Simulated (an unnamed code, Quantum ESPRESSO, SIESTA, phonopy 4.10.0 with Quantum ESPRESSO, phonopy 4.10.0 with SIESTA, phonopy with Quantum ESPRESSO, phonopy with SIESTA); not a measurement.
# CaBe (Pm-3m): bases and programs for finite displacements

Aim: the phonons of CaBe (Pm-3m) from the forces of several programs and bases.

Method: DFT PBEsol, plane waves, GBRV ultrasoft pseudopotentials (first level), in Quantum ESPRESSO 7.5.

Most raw output is cut from this account.

The structure was built from a prototype and need not be the compound's stable phase.

### Step 1. Starting point

The structure is cubic, space group Pm-3m (No. 221). Conventional cell: a = 3.622 Å, b = 3.622 Å, c = 3.622 Å, α = 90.00°, β = 90.00°, γ = 90.00°. Nearest to Be lie 8 Ca at 3.14 Å. Ca has 8 Be at 3.14 Å nearest. Farther neighbours are not listed.

### Step 2. A probe with smearing

A cheap run with smearing and empty bands tells whether the crystal has a gap, which sets the smearing width and the k meshes later on.

This step: DFT PBEsol, scalar-relativistic, plane waves, PAW; PAW set soft_1 (unnamed code).

Input file input.yaml:

```yaml
crystal:
  lattice:
    - [3.62157822, 0.0, 0.0]
    - [0.0, 3.62157822, 0.0]
    - [0.0, 0.0, 3.62157822]
  atoms:
    - { symbol: Be, position: [0.0, 0.0, 0.0] }
    - { symbol: Ca, position: [0.5, 0.5, 0.5] }
kpoints:
  mp_grid: { grid: [6, 6, 6] }
hamiltonian:
  xc: pbesol
  pseudopotentials: { kind: paw, paw: { folder: soft_1 }, xc_functional: pbe }
scf:
  occupations: { method: gaussian, width: 0.1 }
output:
  forces: true
  stress: true
  eigenvalues: true
```

The run is started by

```
$ dft run input.yaml --threads 4 --pin off --max-ram 9216MiB --backend cpu --events-out ev --progress --plain --runs-dir out
```

Elapsed: 0.37 s, on 4 threads of Arm Neoverse V1, shared host; peak memory 0.26 GiB; 0.98 s of CPU time.

Numbers from this step:

* pressure: -3.764 GPa
* volume per atom: 23.75 Å³
* gap on the k-mesh: 0 eV

No gap opens on this mesh, so smearing is kept; the start stands at -3.8 GPa.

### Step 3. The level's own cell, Quantum ESPRESSO PBEsol

A level has its own equilibrium cell, which is sought here; levels that aren't relaxed below take the first one's cell. Plane waves with GBRV ultrasoft potentials: the basis doesn't move with the atoms and converges with the cutoff.

This step: DFT PBEsol, plane waves, GBRV ultrasoft pseudopotentials (Quantum ESPRESSO 7.5).

Input file relax.py:

```python
import os
import numpy as np
from ase.io import read, write
from ase.calculators.espresso import Espresso, EspressoProfile
from ase.constraints import FixSymmetry
from ase.optimize import BFGS
from ase.filters import FrechetCellFilter

def calculator(label):
    return Espresso(profile=EspressoProfile(command='mpirun -n 4 pw.x -nk 4', pseudo_dir=os.path.abspath('pseudo')), directory=label,
                    pseudopotentials={'Be': 'Be.upf', 'Ca': 'Ca.upf'}, kpts=(12, 12, 12),
                    input_data=dict(ecutwfc=61.0, ecutrho=366.0, occupations='smearing', smearing='fd', degauss=0.00735, conv_thr=1e-10,
                                    mixing_beta=0.7, electron_maxstep=200, tprnfor=True, tstress=True))

atoms = read('POSCAR')
atoms.set_constraint(FixSymmetry(atoms, symprec=1e-3))
atoms.calc = calculator('relax')
opt = BFGS(FrechetCellFilter(atoms), trajectory='relax.traj')
if not opt.run(fmax=0.002, steps=80):
    raise RuntimeError('relaxation not converged')
print('cell', atoms.cell.cellpar().round(4), 'volume per atom', round(atoms.get_volume() / len(atoms), 4))
```

Input file POSCAR:

```
Be Ca
 1.0000000000000000
     3.6215782200000000    0.0000000000000000    0.0000000000000000
     0.0000000000000000    3.6215782200000000    0.0000000000000000
     0.0000000000000000    0.0000000000000000    3.6215782200000000
 Be  Ca 
   1   1
Direct
  0.0000000000000000  0.0000000000000000  0.0000000000000000
  0.5000000000000000  0.5000000000000000  0.5000000000000000
```

The run is started by

```
$ python relax.py
```

The steps of the relaxation:

| step | energy less that of the first step (eV) | volume (Å³) |
| --- | --- | --- |
| 1 | 0.0000 | 47.50 |
| 2 | -0.0124 | 46.94 |
| 3 | -0.0653 | 41.85 |
| 4 | -0.0659 | 42.33 |
| 5 | -0.0659 | 42.29 |

```
conventional cell, symmetrised  before  after   change
                         a (Å)   3.622  3.484   -3.8 %
                         b (Å)   3.622  3.484   -3.8 %
                         c (Å)   3.622  3.484   -3.8 %
              volume (Å³/atom)   23.75  21.15  -11.0 %
```

Final coordinates:

```
Be Ca
1.0
     3.48411    0.00000    0.00000
     0.00000    3.48411    0.00000
     0.00000    0.00000    3.48411
Be Ca
1 1
Direct
  0.00000 0.00000 0.00000
  0.50000 0.50000 0.50000
```

Numbers from this step:

| Item | Value |
| --- | --- |
| volume per atom | 21.15 Å³ |

The cutoff is raised for this step, since the stress converges more slowly than the forces and a low one would shrink the cell.

### Step 4. Forces on displaced supercells, Quantum ESPRESSO PBEsol (own cell)

Moving one atom of a 2×2×2 supercell by 0.03 Å and reading all forces gives a row of force constants; symmetry keeps the number of cells small.

Input file forces.py:

```python
import os
import numpy as np
from ase.io import read, write
from ase.calculators.espresso import Espresso, EspressoProfile
from glob import glob

def calculator(label):
    return Espresso(profile=EspressoProfile(command='mpirun -n 4 pw.x -nk 4', pseudo_dir=os.path.abspath('pseudo')), directory=label,
                    pseudopotentials={'Be': 'Be.upf', 'Ca': 'Ca.upf'}, kpts=(5, 5, 5),
                    input_data=dict(ecutwfc=45.0, ecutrho=270.0, occupations='smearing', smearing='fd', degauss=0.00735, conv_thr=1e-10,
                                    mixing_beta=0.7, electron_maxstep=200, tprnfor=True, tstress=False))

forces = []
for name in sorted(glob('POSCAR-*')):
    atoms = read(name, format='vasp')
    atoms.calc = calculator(name.replace('POSCAR', 'disp'))
    forces.append(atoms.get_forces())
    print(name, 'energy', round(atoms.get_potential_energy(), 6), 'eV  largest force', round(float(abs(forces[-1]).max()), 5), 'eV/A', flush=True)
np.save('forces.npy', np.array(forces))
```

Input file POSCAR:

```
Be Ca
 1.0000000000000000
     3.4841054000000007    0.0000000000000000    0.0000000000000000
     0.0000000000000000    3.4841054000000007    0.0000000000000000
     0.0000000000000000    0.0000000000000000    3.4841054000000007
 Be  Ca 
   1   1
Direct
  0.0000000000000000  0.0000000000000000  0.0000000000000000
  0.5000000000000000  0.5000000000000000  0.5000000000000000
```

Input file displace.py:

```python
import phonopy
from phonopy.interface.calculator import read_crystal_structure, write_supercells_with_displacements

cell, info = read_crystal_structure('POSCAR', interface_mode='vasp')
ph = phonopy.Phonopy(cell, supercell_matrix=[2, 2, 2], primitive_matrix='P')
ph.generate_displacements(distance=0.03)
write_supercells_with_displacements('vasp', ph.supercell, ph.supercells_with_displacements)
ph.save('phonopy_disp.yaml')
print(len(ph.supercells_with_displacements), 'displaced supercells of', len(ph.supercell), 'atoms')
```

The run is started by

```
$ python displace.py
$ python forces.py
```

The largest force components lie between 0.065 and 0.13 eV/Å. The forces are taken at 45 Ry, well under the cutoff of the relaxation, so they carry a larger basis error.

### Step 5. Force constants by phonopy, Quantum ESPRESSO PBEsol (own cell)

Forces over shifts give the constants, symmetry fills in the rest, and the drift of the forces is removed so that the acoustic modes vanish at Γ. Only wavevectors that fit the supercell are exact.

Input file phonons.py:

```python
import numpy as np
import phonopy

ph = phonopy.load('phonopy_disp.yaml', produce_fc=False, is_nac=False)
f = np.load('forces.npy')
ph.forces = f - f.mean(axis=1, keepdims=True)
ph.produce_force_constants()
ph.symmetrize_force_constants()
ph.run_mesh([2, 2, 2], is_gamma_center=True)
for q, w, x in zip(ph.mesh.qpoints, ph.mesh.weights, ph.mesh.frequencies):
    print('q', np.round(q, 4), 'weight', w, 'THz', np.round(x, 3))
ph.run_mesh([15, 15, 15], is_gamma_center=True)
ph.run_thermal_properties(temperatures=[100, 300], cutoff_frequency=0.05)
for t, F, S, C in zip(*ph.thermal_properties.thermal_properties):
    print(f'T {t:.0f} K  F {F:.3f} kJ/mol  S {S:.3f} J/K/mol  Cv {C:.3f} J/K/mol')
```

The run is started by

```
$ python phonons.py
```

Worked out from the results:

```yaml
share_of_modes_beyond_3i_cm_minus1_on_the_dense_interpolated_mesh: 0.0049
lowest_frequency_on_the_path: -48.55 cm⁻¹
highest_optical_zone_centre_mode_no_lo_to_term: 342.5 cm⁻¹
lowest_optical_zone_centre_mode: 342.5 cm⁻¹
lowest_mode_on_the_q_mesh_acoustic_ones_at_the_zone_centre_apart: -48.55 cm⁻¹
```

No LO-TO term; unit eigenvectors of the mass-weighted matrix. Modes at Γ, with each element's share of the kinetic energy:

| mode | frequency (cm⁻¹) | symmetry | Be % | Ca % |
| --- | --- | --- | --- | --- |
| 1 | 0.0 | T1u | 18 | 82 |
| 2 | 0.0 | T1u | 18 | 82 |
| 3 | 0.0 | T1u | 18 | 82 |
| 4 | 342.5 | T1u | 82 | 18 |
| 5 | 342.5 | T1u | 82 | 18 |
| 6 | 342.5 | T1u | 82 | 18 |

Displacements in mode 4 (342.5 cm⁻¹), the largest set to 1:
```
Be1  0.00 -0.64  1.00
Ca2  0.00  0.14 -0.22
```

Frequencies (cm⁻¹) at each irreducible wavevector; negative means imaginary. Frequencies by wavevector:

```
 q (fractions)  star  mode 1  mode 2  mode 3  mode 4  mode 5  mode 6
         0 0 0     1       0       0       0   342.5   342.5   342.5
      -0.5 0 0     3   144.6   144.6   155.8   192.4   330.4   330.4
   -0.5 -0.5 0     3  -48.55  -48.55   125.9     245     245   352.6
-0.5 -0.5 -0.5     1   143.8   143.8   143.8   217.6   217.6   217.6
```

Phonopy, no LO-TO term. Phonon branches along the path, in cm⁻¹:

```
    point  branch 1  branch 2  branch 3  branch 4  branch 5  branch 6
        Γ         0         0         0       342       342       342
  halfway        95       100       100       283       337       337
        X       145       145       156       192       330       330
  halfway        67       136       163       217       274       342
        M       -49       -49       126       245       245       353
  halfway        71       120       167       252       294       339
        Γ         0         0         0       342       342       342
  halfway       126       126       172       256       282       282
        R       144       144       144       218       218       218
  halfway        65       172       176       217       261       282
        X       145       145       156       192       330       330
jump to R       144       144       144       218       218       218
  halfway        86        86       178       235       235       269
        M       -49       -49       126       245       245       353
```

The phonon density of states has structure finer than the step of the table below, so its rows give means over 10 cm⁻¹, whole bins alone (the curve runs from -54.7 to 373 cm⁻¹). Peaks (cm⁻¹: height): Be 79.7: 0.0104, 225.0: 0.0184, 278.7: 0.0212, 305.6: 0.0255, 335.2: 0.0364; Ca 85.1: 0.0145, 130.8: 0.0273, 173.9: 0.0349, 225.0: 0.0189.

Phonopy on the run's constants, 17x17x17 mesh, Gaussian sigma 3.1 cm-1. The phonon density of states by wavenumber; means over each step; values in 1/cm⁻¹/cell:

| wavenumber (cm⁻¹) | Be | Ca |
| --- | --- | --- |
| -40 | 5.3e-4 | 2.7e-4 |
| -30 | 8.7e-4 | 4.5e-4 |
| -20 | 4.5e-4 | 2.4e-4 |
| -10 | 1.8e-6 | 4.5e-6 |
| 0 | 9.0e-6 | 4.2e-5 |
| 10 | 5.9e-5 | 3.9e-5 |
| 20 | 0.00101 | 8.3e-4 |
| 30 | 0.00160 | 0.00132 |
| 40 | 0.00127 | 0.00179 |
| 50 | 0.00278 | 0.00319 |
| 60 | 0.00595 | 0.00648 |
| 70 | 0.00699 | 0.00951 |
| 80 | 0.00987 | 0.0139 |
| 90 | 0.00801 | 0.0122 |
| 100 | 0.00603 | 0.00969 |
| 110 | 0.00548 | 0.00967 |
| 120 | 0.00563 | 0.0123 |
| 130 | 0.00503 | 0.0238 |
| 140 | 0.00514 | 0.0254 |
| 150 | 0.00455 | 0.0189 |
| 160 | 0.00397 | 0.0172 |
| 170 | 0.00408 | 0.0244 |
| 180 | 0.00220 | 0.0206 |
| 190 | 0.00143 | 0.00549 |
| 200 | 0.00227 | 0.00326 |
| 210 | 0.00574 | 0.00700 |
| 220 | 0.0124 | 0.0136 |
| 230 | 0.0154 | 0.0161 |
| 240 | 0.0109 | 0.0107 |
| 250 | 0.0119 | 0.00780 |
| 260 | 0.0114 | 0.00561 |
| 270 | 0.00776 | 0.00271 |
| 280 | 0.0176 | 0.00359 |
| 290 | 0.00797 | 0.00211 |
| 300 | 0.0160 | 0.00195 |
| 310 | 0.0162 | 0.00201 |
| 320 | 0.0203 | 0.00176 |
| 330 | 0.0317 | 0.00218 |
| 340 | 0.0245 | 0.00172 |
| 350 | 0.00475 | 8.4e-5 |
| 360 | 1.6e-4 | 0 |

The thermal lines of the log leave the imaginary modes out and are not taken as results.

The lowest mode on the 2×2×2 mesh, acoustic ones at Γ apart, is imaginary, 49i cm⁻¹.

### Step 6. The level's own cell, SIESTA PBEsol TZP

A level has its own equilibrium cell, which is sought here; levels that aren't relaxed below take the first one's cell. Strictly confined atomic orbitals (TZP) keep the basis small; forces then carry an error of the basis and a ripple from the real-space grid.

This step: DFT PBEsol, numerical atomic orbitals (TZP), PseudoDojo norm-conserving pseudopotentials converted to PSML (SIESTA 5.4.2).

Input file relax.py:

```python
import os
import numpy as np
from ase.io import read, write
from ase.units import Rydberg
from ase.calculators.siesta import Siesta
from ase.calculators.siesta.parameters import Species
from ase.constraints import FixSymmetry
from ase.optimize import BFGS
from ase.filters import FrechetCellFilter

def calculator(label):
    return Siesta(label='siesta', directory=label, command='mpirun -n 4 siesta < PREFIX.fdf > PREFIX.out', xc='PBEsol', basis_set='TZP',
                  energy_shift=0.005 * Rydberg, mesh_cutoff=800 * Rydberg, spin='non-polarized', pseudo_path=os.path.abspath('pseudo'), symlink_pseudos=True,
                  species=[Species(symbol=e, basis_set='TZP', pseudopotential=e + '.psml') for e in ['Be', 'Ca']],
                  fdf_arguments={'kgrid.MonkhorstPack': ['12 0 0 0.0', '0 12 0 0.0', '0 0 12 0.0'], 'SCF.DM.Tolerance': 1e-6, 'MaxSCFIterations': 200, 'SCF.MustConverge': True,
                                 'ElectronicTemperature': '0.1 eV', 'SCF.Mixer.Weight': 0.2, 'SCF.Mixer.History': 8, 'Diag.ParallelOverK': True, 'PAO.Polarization.NonPerturbative': True,
                                 'Grid.CellSampling': ['0.5 0.5 0.0', '0.5 0.0 0.5', '0.0 0.5 0.5']})

atoms = read('POSCAR')
atoms.set_constraint(FixSymmetry(atoms, symprec=1e-3))
atoms.calc = calculator('relax')
opt = BFGS(FrechetCellFilter(atoms), trajectory='relax.traj')
if not opt.run(fmax=0.002, steps=80):
    raise RuntimeError('relaxation not converged')
print('cell', atoms.cell.cellpar().round(4), 'volume per atom', round(atoms.get_volume() / len(atoms), 4))
```

POSCAR is that of step 4.

The run is started by

```
$ python relax.py
```

Relaxation path:

```
step  energy less that of the first step (eV)  volume (Å³)
   1                                   0.0000        42.29
   2                                  -0.0502        43.33
   3                                  -0.1773        49.67
   4                                  -0.1773        49.59
```

```
conventional cell, symmetrised  before  after   change
                         a (Å)   3.484  3.674   +5.5 %
                         b (Å)   3.484  3.674   +5.5 %
                         c (Å)   3.484  3.674   +5.5 %
              volume (Å³/atom)   21.15  24.80  +17.3 %
```

Final coordinates:

```cif
data_structure
_symmetry_space_group_name_H-M 'P 1'
_symmetry_Int_Tables_number 1
_cell_length_a 3.6740
_cell_length_b 3.6740
_cell_length_c 3.6740
_cell_angle_alpha 90.000
_cell_angle_beta 90.000
_cell_angle_gamma 90.000
_cell_volume 49.59
loop_
_atom_site_label
_atom_site_type_symbol
_atom_site_fract_x
_atom_site_fract_y
_atom_site_fract_z
_atom_site_occupancy
Be1 Be 0.00000 0.00000 0.00000 1
Ca2 Ca 0.50000 0.50000 0.50000 1
```

Numbers from this step:

```
volume per atom : 24.80 Å³
```

Its volume is 17.3 % above that of the first level, more than one functional should allow: the basis or the potentials of one of the two are at fault.

### Step 7. Displaced cells, SIESTA PBEsol TZP (own cell)

Input file forces.py:

```python
import os
import numpy as np
from ase.io import read, write
from ase.units import Rydberg
from ase.calculators.siesta import Siesta
from ase.calculators.siesta.parameters import Species
from glob import glob

def calculator(label):
    return Siesta(label='siesta', directory=label, command='mpirun -n 4 siesta < PREFIX.fdf > PREFIX.out', xc='PBEsol', basis_set='TZP',
                  energy_shift=0.005 * Rydberg, mesh_cutoff=800 * Rydberg, spin='non-polarized', pseudo_path=os.path.abspath('pseudo'), symlink_pseudos=True,
                  species=[Species(symbol=e, basis_set='TZP', pseudopotential=e + '.psml') for e in ['Be', 'Ca']],
                  fdf_arguments={'kgrid.MonkhorstPack': ['5 0 0 0.0', '0 5 0 0.0', '0 0 5 0.0'], 'SCF.DM.Tolerance': 1e-6, 'MaxSCFIterations': 200, 'SCF.MustConverge': True,
                                 'ElectronicTemperature': '0.1 eV', 'SCF.Mixer.Weight': 0.2, 'SCF.Mixer.History': 8, 'Diag.ParallelOverK': True, 'PAO.Polarization.NonPerturbative': True,
                                 'Grid.CellSampling': ['0.5 0.5 0.0', '0.5 0.0 0.5', '0.0 0.5 0.5']})

forces = []
for name in sorted(glob('POSCAR-*')):
    atoms = read(name, format='vasp')
    atoms.calc = calculator(name.replace('POSCAR', 'disp'))
    forces.append(atoms.get_forces())
    print(name, 'energy', round(atoms.get_potential_energy(), 6), 'eV  largest force', round(float(abs(forces[-1]).max()), 5), 'eV/A', flush=True)
np.save('forces.npy', np.array(forces))
```

Input file POSCAR:

```
Be Ca
 1.0000000000000000
     3.6740291000000016    0.0000000000000000    0.0000000000000000
     0.0000000000000000    3.6740291000000016    0.0000000000000000
     0.0000000000000000    0.0000000000000000    3.6740291000000016
 Be  Ca 
   1   1
Direct
  0.0000000000000000  0.0000000000000000  0.0000000000000000
  0.4999999999999999  0.4999999999999999  0.4999999999999999
```

displace.py is that of step 4.

The run is started by

```
$ python displace.py
$ python forces.py
```

Numbers from this step:

```yaml
net_force_left_over_by_displaced_cell: 2.10e-4, 3.00e-5 eV/Å
```

The largest force components lie between 0.073 and 0.15 eV/Å.

### Step 8. From forces to phonons, SIESTA PBEsol TZP (own cell)

phonons.py is that of step 5.

The run is started by

```
$ python phonons.py
```

Worked out from the results:

| Item | Value |
| --- | --- |
| share of modes beyond 3i cm⁻¹ on the dense interpolated mesh | 0.029 |
| lowest frequency on the path | -53.97 cm⁻¹ |
| highest optical zone-centre mode (no LO-TO term) | 352.7 cm⁻¹ |
| lowest optical zone-centre mode | 352.7 cm⁻¹ |
| lowest mode on the q mesh (acoustic ones at the zone centre apart) | -53.97 cm⁻¹ |

No LO-TO term; unit eigenvectors of the mass-weighted matrix. The modes at Γ (shares of kinetic energy by element, %):

| mode | frequency (cm⁻¹) | symmetry | Be % | Ca % |
| --- | --- | --- | --- | --- |
| 1 | 0.0 | T1u | 18 | 82 |
| 2 | 0.0 | T1u | 18 | 82 |
| 3 | 0.0 | T1u | 18 | 82 |
| 4 | 352.7 | T1u | 82 | 18 |
| 5 | 352.7 | T1u | 82 | 18 |
| 6 | 352.7 | T1u | 82 | 18 |

Frequencies (cm⁻¹) at each irreducible wavevector; negative means imaginary. Frequencies by wavevector:

```csv
q (fractions),star,mode 1,mode 2,mode 3,mode 4,mode 5,mode 6
0 0 0,1,0,0,0,352.7,352.7,352.7
-0.5 0 0,3,137.8,137.8,140.8,219.1,334,334
-0.5 -0.5 0,3,-53.97,-53.97,94.85,300.1,300.1,361.1
-0.5 -0.5 -0.5,1,205.2,205.2,205.2,226.2,226.2,226.2
```

Phonopy, no LO-TO term. The phonon branches at the labelled points (cm⁻¹):

```csv
point,branch 1,branch 2,branch 3,branch 4,branch 5,branch 6
Γ,0,0,0,353,353,353
halfway,95,95,108,290,344,344
X,138,138,141,219,334,334
halfway,-31,118,166,253,309,348
M,-54,-54,95,300,300,361
halfway,44,108,189,258,317,346
Γ,0,0,0,353,353,353
halfway,124,124,171,280,303,303
R,205,205,205,226,226,226
halfway,25,174,182,255,282,317
X,138,138,141,219,334,334
jump to R,205,205,205,226,226,226
halfway,110,110,173,279,279,294
M,-54,-54,95,300,300,361
```

The phonon density of states has structure finer than the step of the table below, so its rows give means over 10 cm⁻¹, whole bins alone (the curve runs from -61.9 to 381 cm⁻¹). Peaks (cm⁻¹: height): Be -39.6: 0.00542, 52.4: 0.00598, 264.3: 0.0164, 317.3: 0.0238, 339.6: 0.0392; Ca -39.6: 0.00464, 58.0: 0.0110, 85.9: 0.00867, 116.5: 0.0193, 183.4: 0.0204, 264.3: 0.00926, 300.5: 0.0116.

Phonopy on the run's constants, 15x15x15 mesh, Gaussian sigma 3.2 cm-1. The phonon density of states by wavenumber; means over each step; values in 1/cm⁻¹/cell:

| wavenumber (cm⁻¹) | Be | Ca |
| --- | --- | --- |
| -50 | 0.00141 | 0.00104 |
| -40 | 0.00421 | 0.00355 |
| -30 | 0.00144 | 0.00120 |
| -20 | 0.00106 | 9.1e-4 |
| -10 | 0.00112 | 0.00108 |
| 0 | 4.4e-4 | 4.2e-4 |
| 10 | 8.7e-4 | 9.3e-4 |
| 20 | 0.00166 | 0.00188 |
| 30 | 0.00252 | 0.00347 |
| 40 | 0.00346 | 0.00549 |
| 50 | 0.00531 | 0.00820 |
| 60 | 0.00526 | 0.00986 |
| 70 | 0.00443 | 0.00746 |
| 80 | 0.00394 | 0.00696 |
| 90 | 0.00385 | 0.00727 |
| 100 | 0.00262 | 0.00899 |
| 110 | 0.00393 | 0.0165 |
| 120 | 0.00369 | 0.0185 |
| 130 | 0.00406 | 0.0177 |
| 140 | 0.00398 | 0.0156 |
| 150 | 0.00284 | 0.0103 |
| 160 | 0.00477 | 0.0137 |
| 170 | 0.00445 | 0.0154 |
| 180 | 0.00372 | 0.0184 |
| 190 | 0.00253 | 0.0172 |
| 200 | 0.00122 | 0.00609 |
| 210 | 0.00126 | 0.00345 |
| 220 | 0.00133 | 0.00239 |
| 230 | 0.00378 | 0.00388 |
| 240 | 0.00516 | 0.00298 |
| 250 | 0.0119 | 0.00608 |
| 260 | 0.0142 | 0.00912 |
| 270 | 0.0149 | 0.00860 |
| 280 | 0.0114 | 0.00756 |
| 290 | 0.0125 | 0.00778 |
| 300 | 0.0180 | 0.0104 |
| 310 | 0.0180 | 0.00641 |
| 320 | 0.0212 | 0.00455 |
| 330 | 0.0285 | 0.00379 |
| 340 | 0.0373 | 0.00317 |
| 350 | 0.0185 | 0.00138 |
| 360 | 0.00314 | 6.2e-5 |
| 370 | 6.3e-5 | 0 |

The thermal lines of the log leave the imaginary modes out and are not taken as results.

The highest mode goes from 353 cm⁻¹ in the first level to 361 cm⁻¹, in a cell 17.3 % larger.

[end of part 1 of 2]

[Host names and launcher messages were left out of these logs when they were recorded.]

[Logs are printed without paths, hosts, clocks, repeated set-up lines and the standing remarks that a program may print on its own settings, such as how far it seeks lower states.]

[Hosts, paths, dates, database ids (printed as entryN), source tags and the programs' standing remarks are cut or masked in the printed files.]
